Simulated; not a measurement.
**Lattice dynamics of NaLiSn2P2 (built on the sites of a database entry of NaSnP)**

How does NaLiSn2P2 (built on the sites of a database entry of NaSnP) vibrate, and is this structure a minimum?

Method: DFT LDA, scalar-relativistic, plane waves, norm-conserving pseudopotentials.

This is a report of a sequence of runs, with most program output left out.

The structure was built from a prototype and need not be the compound's stable phase.

## Step 1: Starting point

Symmetry: P3m1, No. 156, trigonal system. The conventional cell has a = 3.741 Å, b = 3.741 Å, c = 11.123 Å, α = 90.00°, β = 90.00°, γ = 120.00°. Li has 3 P at 2.83 Å nearest. Na has 3 P at 2.83 Å nearest. Nearest to Sn lie 3 P at 2.50 Å. P has 3 Sn at 2.50 Å and 3 Na at 2.83 Å nearest. P has 3 Sn at 2.50 Å and 3 Li at 2.83 Å nearest. Farther neighbours are not listed.

## Step 2: Rough relaxation

The start is far from rest, so a relaxation with loose tolerances brings it close first.

input.yaml reads:

```yaml
crystal:
  lattice:
    - [3.74147, 0.0, 0.0]
    - [-1.87074, 3.24021, 0.0]
    - [0.0, 0.0, 11.12314]
  atoms:
    - { symbol: Li, position: [0.33333333, 0.66666667, 0.2776651] }
    - { symbol: Na, position: [0.66666667, 0.33333333, 0.7776651] }
    - { symbol: Sn, position: [0.0, 0.0, 0.00021887] }
    - { symbol: Sn, position: [0.0, 0.0, 0.50021887] }
    - { symbol: P, position: [0.33333333, 0.66666667, 0.61291703] }
    - { symbol: P, position: [0.66666667, 0.33333333, 0.11291703] }
kpoints:
  mp_grid: { grid: [6, 6, 2] }
hamiltonian:
  xc: lda
  pseudopotentials: { kind: nc }
scf:
  occupations: { method: gaussian, width: 0.1 }
output:
  forces: true
  stress: true
  eigenvalues: true
relax:
  adjacent_minimum: "off"
  f_tol: 0.05
  max_steps: 80
  cell: { stress_tol: 0.5 }
```

The run is started by

```sh
dft run input.yaml --threads 8 --pin off --max-ram 14336MiB --backend cpu --events-out ev --progress --plain --runs-dir out
```

Run time: 11 s. Hardware: 8 threads of Arm Neoverse V2, shared host; peak memory 1.2 GiB; 84 s of CPU time.

Step by step:

```csv
step,energy less that of the first step (eV),largest force component (eV/Å),pressure (GPa),volume (Å³)
1,0.0000,1.2583,3.02,134.85
2,-0.1831,0.5177,-0.38,135.78
3,-0.2423,0.1763,0.01,135.38
4,-0.2447,0.0437,0.10,134.53
5*,-0.2447,0.0438,0.10,134.53
```

Relaxation steps marked * repeat the geometry before them on a plane-wave basis chosen anew for their cell, so energy and pressure can jump there.

Forces are held to the 6 operations that the run works with; a distortion that breaks them can't arise in this run.

```csv
"conventional cell, symmetrised",before,after,change
a (Å),3.741,3.814,+1.9 %
b (Å),3.741,3.814,+1.9 %
c (Å),11.123,10.677,-4.0 %
volume (Å³/atom),22.47,22.42,-0.2 %
```

The atoms that moved most (Å, as changes of fractional coordinates times the final cell):

```csv
atom,dx,dy,dz,length
P6,0.000,0.000,0.300,0.300
Sn4,0.000,0.000,-0.265,0.265
Sn3,0.000,0.000,0.152,0.152
P5,0.000,0.000,-0.142,0.142
Na2,0.000,0.000,-0.040,0.040
Li1,0.000,0.000,-0.005,0.005
```

The relaxed structure:

```xyz
6
Lattice="3.8144 0.0000 0.0000 -1.9072 3.3034 0.0000 0.0000 0.0000 10.6767" Properties=species:S:1:pos:R:3 pbc="T T T"
Li    0.0000    2.2022    2.9594
Na    1.9072    1.1011    8.2627
Sn    0.0000    0.0000    0.1540
Sn    0.0000    0.0000    5.0757
P     0.0000    2.2022    6.4025
P     1.9072    1.1011    1.5058
```

Numbers from this step:

- pressure: 0.09830 GPa
- volume per atom: 22.42 Å³
- gap on the k-mesh: 0.2696 eV
- direct gap on mesh: 1.124 eV

In this step the volume went from 22.47 to 22.42 Å³/atom.

## Step 3: Relaxation

Harmonic phonons are second derivatives at a point where the forces vanish, and they are wanted at zero stress, so atoms and cell are relaxed first.

input.yaml reads:

```yaml
crystal:
  lattice:
    - [3.8143881743, 2.943e-06, 0.0]
    - [-1.9071966359, 3.3033555873, 0.0]
    - [0.0, 0.0, 10.6767408439]
  atoms:
    - { symbol: Li, position: [0.3333333333, 0.6666666667, 0.2771843148] }
    - { symbol: Na, position: [0.6666666667, 0.3333333333, 0.7738928799] }
    - { symbol: Sn, position: [0.0, 0.0, 0.0144266103] }
    - { symbol: Sn, position: [0.0, 0.0, 0.4754020513] }
    - { symbol: P, position: [0.3333333333, 0.6666666667, 0.599663502] }
    - { symbol: P, position: [0.6666666667, 0.3333333333, 0.1410326417] }
kpoints:
  mp_grid: { grid: [9, 9, 4] }
hamiltonian:
  xc: lda
  pseudopotentials: { kind: nc }
scf:
  occupations: { method: gaussian, width: 0.01 }
output:
  forces: true
  stress: true
  eigenvalues: true
  write_density: true
  write_potential: true
  elf: true
  volumetric_format: npy
relax:
  adjacent_minimum: "off"
  f_tol: 0.005
  max_steps: 80
  cell: { stress_tol: 0.05 }
```

Wall time 47 s (8 threads); peak memory 1.4 GiB; 6.2 min of CPU time.

Relaxation path:

```csv
step,energy less that of the first step (eV),largest force component (eV/Å),pressure (GPa),volume (Å³)
1,0.0000,0.0508,0.06,134.53
2,0.0000,0.0327,-0.11,135.11
3,-0.0008,0.0217,-0.02,134.62
4,-0.0009,0.0103,0.01,134.63
5,-0.0009,0.0019,0.00,134.62
6*,-0.0009,0.0019,0.00,134.62
```

Relaxation steps marked * repeat the geometry before them on a plane-wave basis chosen anew for their cell, so energy and pressure can jump there.

Forces are held to the 6 operations that the run works with; a distortion that breaks them can't arise in this run.

```csv
"conventional cell, symmetrised",before,after,change
a (Å),3.814,3.813,-0.0 %
b (Å),3.814,3.813,-0.0 %
c (Å),10.677,10.691,+0.1 %
volume (Å³/atom),22.42,22.44,+0.1 %
```

The atoms that moved most (Å, as changes of fractional coordinates times the final cell):

```csv
atom,dx,dy,dz,length
Li1,0.000,0.000,-0.021,0.021
P5,0.000,0.000,0.017,0.017
Sn4,0.000,0.000,0.013,0.013
Sn3,0.000,0.000,-0.011,0.011
Na2,0.000,0.000,0.009,0.009
P6,0.000,0.000,-0.007,0.007
```

Numbers from this step:

| Quantity | Value |
| --- | --- |
| pressure | -6.79e-4 GPa |
| gap on the k-mesh | 0.2012 eV |
| volume per atom | 22.44 Å³ |
| direct gap on mesh | 1.150 eV |

Electrostatic potential energy in the ac plane at fractional y = 0.333, with atoms of Na and P within 0.2 Å of it. With pseudopotentials it is smooth inside the atoms' cores, unlike the true potential.

Ten even steps from '_' (-48 eV) to '@' (10 eV), each cell a mean:
```
@@%%%%%%%%@@@@@@@@@@@@@@@@@@
@@@@@@@@@@@@@@@@@@@@@@@@@@@@
@@@@@@@@@@@@@@@@@@@@@@@@@@@@
@@@@@@@@@@@@@@%%%%####%%@@@@
@@@@@@@@@@@@%%**--..::++%%@@
@@@@@@@@@@@@%%**..____==%%@@
@@@@@@@@@@@@@@%%**++**##%%@@
@@@@@@@@@@@@@@@@@@@@@@@@@@@@
@@@@@@@@@@@@@@@@@@@@@@@@@@@@
@@@@%%%%@@@@@@@@@@@@@@@@@@@@
@@%%%%%%@@@@@@@@@@@@@@@@@@@@
%%%%%%%%%%@@@@@@@@@@@@@@@@@@
%%%%%%%%%%@@@@@@@@@@@@@@@@@@
@@%%%%%%@@@@@@@@@@@@@@@@@@@@
@@@@@@@@@@@@@@@@@@@@@@@@@@@@
@@@@@@@@@@@@@@@@@@@@@@@@@@@@
@@@@@@@@@@@@@@@@@@@@@@@@@@@@
@@@@@@@@@@@@@@@@@@@@@@@@@@@@
@@@@@@@@@@@@@@%%##**##%%@@@@
@@@@@@@@@@@@%%==..____--##%%
@@@@@@@@@@%%##::________++%%
@@@@@@@@@@@@%%++::....==##%%
%%%%%%%%%%@@@@%%%%####%%@@@@
%%%%%%%%%%@@@@@@@@@@@@@@@@@@
```
Columns run along a (3.8 Å; values clipped at the 3rd and 97th percentile), rows up along c (10.7 Å). Atoms in or near the plane, at fractional coordinates: Na at (0.67, 0.77), P at (0.67, 0.14).

Valence density in the ac plane at fractional y = 0.333, with atoms of Na and P within 0.2 Å of it. It is the smooth field of the valence electrons, not physical close to the nuclei.

Ten steps, logarithmic in the rise over the least value, from '0' (0 e/Å³) to '9' (15 e/Å³), each cell a mean:
```
11211110000011
11111000000000
00000000000000
00000001233100
00000015899620
00000016999731
00000012566310
11111000011000
12221110000001
22222110000011
22222110000011
22222110000011
22222110000001
11221100000001
11111000000000
00000000000000
00000000000000
00000011111110
10000122333221
11001223333332
11111233212332
21111233333332
22222222232222
22222111111111
```
Columns run along a (3.8 Å), rows up along c (10.7 Å). Atoms in or near the plane, at fractional coordinates: Na at (0.67, 0.77), P at (0.67, 0.14).

ELF in the ac plane at fractional y = 0.333, with atoms of Na and P within 0.2 Å of it. It is the smooth field of the valence electrons, not physical close to the nuclei.

Ten even steps from '0' (0.01) to '9' (0.90), each cell a mean:
```
44444332111123
56665421000123
46665310000002
12331001354200
00000017988830
01110017957830
24543003676400
57776310000002
78887531000024
78887631000125
67776531000124
44444321000123
33333321000023
44444421000123
56665421000023
34544210000012
11111112333221
10001357888764
41013689999997
63124898645898
63225886100588
53234788534788
43223567777775
33233344444443
```
Columns run along a (3.8 Å), rows up along c (10.7 Å). Atoms in or near the plane, at fractional coordinates: Na at (0.67, 0.77), P at (0.67, 0.14).

In this step the volume went from 22.42 to 22.44 Å³/atom.

## Step 4: Tight relaxation

Phonons need a cell at rest on their own settings, so the relaxation is repeated with tight tolerances on forces and stress, using the mesh and the filling of the phonon run that follows.

input.yaml reads:

```yaml
crystal:
  lattice:
    - [3.8131711029, 2.9421e-06, 0.0]
    - [-1.9065880994, 3.3023015731, 0.0]
    - [0.0, 0.0, 10.6908886168]
  atoms:
    - { symbol: Li, position: [0.3333333333, 0.6666666667, 0.2752510755] }
    - { symbol: Na, position: [0.6666666667, 0.3333333333, 0.7747460892] }
    - { symbol: Sn, position: [0.0, 0.0, 0.013402536] }
    - { symbol: Sn, position: [0.0, 0.0, 0.4766385928] }
    - { symbol: P, position: [0.3333333333, 0.6666666667, 0.601210105] }
    - { symbol: P, position: [0.6666666667, 0.3333333333, 0.1403536014] }
kpoints:
  mp_grid: { grid: [9, 9, 4] }
hamiltonian:
  xc: lda
  pseudopotentials: { kind: nc }
scf:
  occupations: { method: gaussian, width: 0.01 }
output:
  forces: true
  stress: true
  eigenvalues: true
relax:
  adjacent_minimum: "off"
  f_tol: 0.001
  max_steps: 60
  cell: { stress_tol: 0.01 }
```

Wall time 31 s (8 threads); peak memory 1.4 GiB.

Little changed from the start: no atom moved by 0.005 Å and no cell edge by 0.1 %.

This step gave:

| Property | Result |
| --- | --- |
| pressure | -9.49e-4 GPa |
| gap on the k-mesh | 0.1988 eV |
| volume per atom | 22.43 Å³ |
| direct gap on mesh | 1.147 eV |

The largest force component left is 0.32 meV/Å and the pressure is -0.001 GPa, within the tolerances set. The cell now holds 22.43 Å³/atom.

## Step 5: Modes at Γ

The zone centre comes first: it holds the modes that light can see, as far as symmetry allows. No field response is asked.

input.yaml reads:

```yaml
crystal:
  lattice:
    - [3.8134286298, 2.9423e-06, 0.0]
    - [-1.906716863, 3.3025245978, 0.0]
    - [0.0, 0.0, 10.687504274]
  atoms:
    - { symbol: Li, position: [0.3333333333, 0.6666666667, 0.2752322242] }
    - { symbol: Na, position: [0.6666666667, 0.3333333333, 0.7747495844] }
    - { symbol: Sn, position: [0.0, 0.0, 0.0133794126] }
    - { symbol: Sn, position: [0.0, 0.0, 0.4766190323] }
    - { symbol: P, position: [0.3333333333, 0.6666666667, 0.6012402626] }
    - { symbol: P, position: [0.6666666667, 0.3333333333, 0.1403814837] }
kpoints:
  mp_grid: { grid: [9, 9, 4] }
hamiltonian:
  xc: lda
  pseudopotentials: { kind: nc }
scf:
  occupations: { method: gaussian, width: 0.01 }
output:
  eigenvalues: true
phonons:
  method: dfpt
```

Elapsed: 3.9 min, on 8 threads; peak memory 5.1 GiB; 30 min of CPU time.

Numbers from this step:

* sum-rule residual before enforcement: 5.27e-5 eV/Å²
* point group: 3m
* highest optical mode at the zone centre (no LO-TO term): 321.4 cm⁻¹
* lowest optical zone-centre mode: 40.82 cm⁻¹

Without the LO-TO term. Patterns of degenerate modes are one choice out of their space. The modes at Γ (shares of kinetic energy by element, %):

```csv
mode,frequency (cm⁻¹),symmetry,Li %,Na %,Sn %,P %
1,0.0,acoustic,2,7,72,19
2,0.0,acoustic,2,7,72,19
3,0.0,acoustic,2,7,72,19
4,40.8,E,1,3,76,19
5,40.8,E,1,3,76,19
6,63.8,A1,0,1,79,20
7,108.6,E,0,88,11,0
8,108.6,E,0,88,11,0
9,165.0,A1,2,88,7,3
10,173.6,E,92,0,6,1
11,173.6,E,92,0,6,1
12,259.6,E,4,0,17,79
13,259.6,E,4,0,17,79
14,272.2,A1,84,2,1,12
15,274.3,E,1,1,18,81
16,274.3,E,1,1,18,81
17,301.9,A1,4,0,23,73
18,321.4,A1,7,1,17,75
```

Displacements in mode 4 (40.8 cm⁻¹), the largest set to 1:
```
Li1  0.00  0.65  0.00
Na2  0.00 -0.66  0.00
Sn3  0.00  1.00  0.00
Sn4  0.00 -0.92  0.00
P5   0.00 -0.91  0.00
P6   0.00  0.97  0.00
```

Displacements in mode 18 (321.4 cm⁻¹), the largest set to 1:
```
Li1  0.00  0.00  0.68
Na2  0.00  0.00 -0.13
Sn3  0.00  0.00  0.04
Sn4  0.00  0.00 -0.25
P5   0.00  0.00  1.00
P6   0.00  0.00 -0.24
```

Before it was imposed, the acoustic sum rule was missed by 5.3e-5 eV/Å². Small misses are needed for a sound result but don't prove that mesh and cutoff are converged. The lowest optical mode is real, 40.8 cm⁻¹.

## Step 6: Phonons on a q mesh

The mesh has a single point along some directions, so zone-edge points there are not solved. Linear response on a 2×2×1 q mesh gives force constants as far as a supercell of that size would.

Changes to input.yaml since step 5:

```diff
@@ -13,3 +13,3 @@
 kpoints:
-  mp_grid: { grid: [9, 9, 4] }
+  mp_grid: { grid: [10, 10, 4] }
 hamiltonian:
@@ -23 +23,9 @@
   method: dfpt
+  qmesh: [2, 2, 1]
+  temperatures: { t_max: 1000, t_step: 50 }
+  qpath:
+    path:
+      - [[0.0, 0.0, 0.0], [0.5, 0.0, 0.0], [0.33333333, 0.33333333, 0.0], [0.0, 0.0, 0.0], [0.0, 0.0, 0.5], [0.5, 0.0, 0.5], [0.33333333, 0.33333333, 0.5], [0.0, 0.0, 0.5]]
+      - [[0.5, 0.0, 0.5], [0.5, 0.0, 0.0]]
+      - [[0.33333333, 0.33333333, 0.5], [0.33333333, 0.33333333, 0.0]]
+    npoints: 10
```

Elapsed: 21 min, on 8 threads; peak memory 8.4 GiB.

Numbers from this step:

| Item | Value |
| --- | --- |
| gap on the k-mesh | 0.1629 eV |
| sum-rule residual before enforcement | 6.07e-5 eV/Å² |
| lowest mode on the q mesh (acoustic modes at Γ apart) | 15.95 cm⁻¹ |
| highest frequency at a solved wavevector (no LO-TO term at Γ) | 321.4 cm⁻¹ |

Frequencies (cm⁻¹) solved at each irreducible wavevector; negative means imaginary. Frequencies by wavevector, by row:

```csv
q in reciprocal lattice units,star,mode 1,mode 2,mode 3,mode 4,mode 16,mode 17,mode 18
0 0 0,1,0,0,0,40.8,274.3,301.9,321.4
0 -0.5 0,3,15.9,52.2,56.9,67.5,277.8,307.4,314.5
```

Symmetry leaves 2 wavevectors to solve. The lowest mode among them, the acoustic zeros apart, lies at q = (0, -0.5, 0) and is real, 15.9 cm⁻¹.

## Step 7: Another isotope, element Li, natural mass 6.94 amu

An isotope changes the mass and not the force constants, so no new electronic calculation is needed; the shifts show which modes move this element.

The same force constants with the mass of Li changed from 6.940 to 6.015 u (phonopy, no LO-TO term). Both lists are sorted by frequency; levels can cross, so a row need not hold one and the same mode. Modes under 3 cm⁻¹ are left out. Isotope shifts, by row:

```csv
q,rank,natural mass (cm⁻¹),changed mass (cm⁻¹)
0 0 0,4,40.82,40.85
0 0 0,5,40.82,40.85
0 0 0,6,63.76,63.77
0 0 0,7,108.6,108.6
0 0 0,8,108.6,108.6
0 0 0,9,165,165.2
0 0 0,10,173.6,185.3
0 0 0,11,173.6,185.3
0 0 0,12,259.6,260.4
0 0 0,13,259.6,260.4
0 0 0,14,272.3,274.4
0 0 0,15,274.3,274.4
0 0 0,16,274.3,287.6
0 0 0,17,301.9,303.7
0 0 0,18,321.4,324.2
0 -0.5 0,1,15.95,16.01
0 -0.5 0,2,52.2,52.32
0 -0.5 0,3,56.85,56.88
0 -0.5 0,4,67.48,67.6
0 -0.5 0,5,79.18,79.28
0 -0.5 0,6,88.68,88.73
0 -0.5 0,7,116.8,116.8
0 -0.5 0,8,141.8,141.8
0 -0.5 0,9,156,156.2
0 -0.5 0,10,164.4,174.6
0 -0.5 0,11,193.1,203.6
0 -0.5 0,12,230.4,244
0 -0.5 0,13,262.9,264.6
0 -0.5 0,14,268.1,270.4
0 -0.5 0,15,272.6,273
0 -0.5 0,16,277.8,278.2
0 -0.5 0,17,307.4,309.2
0 -0.5 0,18,314.5,316.8
```

A mode of this element alone would shift by +7.41 %. The highest zone-centre frequency without the field goes from 321.4 to 324.2 cm⁻¹ (+0.9 %). The product of the frequency ratios over all optical modes at Γ is 1.234; the product rule, (m/m′)^(3k/2) (M′/M)^(3/2) with k = 1 such atoms and M the mass of the cell, gives 1.234.

## Step 8: Another isotope, element Sn, natural mass 118.71 amu

The same for Sn, from 118.71 to 123.91 u.

A mode of this element alone would shift by -2.12 %. The highest zone-centre frequency without the field goes from 321.4 to 320.3 cm⁻¹ (-0.4 %). The product of the frequency ratios over all optical modes at Γ is 0.921; the product rule, (m/m′)^(3k/2) (M′/M)^(3/2) with k = 2 such atoms and M the mass of the cell, gives 0.921.

## Step 9: Summary of results

```json
{
 "space group after relaxation (within 0.01 Å)": "P3m1",
 "volume per atom": "22.4 Å³",
 "gap on the k-mesh": "0.199 eV",
 "highest optical mode at the zone centre (no LO-TO term)": "321 cm⁻¹",
 "lowest optical zone-centre mode": "40.8 cm⁻¹",
 "lowest mode on the q mesh (acoustic modes at Γ apart)": "15.9 cm⁻¹",
 "imaginary modes on the 2×2×1 q mesh": "none"
}
```

In words: The structure is a minimum as far as tested: no mode is imaginary at the 2 irreducible wavevectors of the 2×2×1 mesh, and the softest away from the acoustic zeros lies at 16 cm⁻¹. Without the field, the optical modes at Γ span 41 to 321 cm⁻¹. The highest mode in this list at Γ, 321.4 cm⁻¹, is mostly motion of P (75 % of the kinetic energy). The q mesh is too sparse to interpolate, so only the solved wavevectors are given. The program warns that the interpolation holds no quadrupole term, so branches close to Γ can be off in this crystal. Spin-orbit coupling is left out, which can matter for the heavy elements here. A phonon run warned that its eigensolver left some bands unconverged in a pass. The starting cell was built on a prototype and not taken from a measurement, so the phase need not exist. These are harmonic frequencies at zero temperature: anharmonic shifts, linewidths and thermal expansion are left out.

[Logs are printed without paths, hosts, clocks, repeated set-up lines and the standing remarks that a program may print on its own settings, such as how far it seeks lower states.]

[Hosts, paths, dates, database ids (printed as entryN), source tags and the programs' standing remarks are cut or masked in the printed files.]
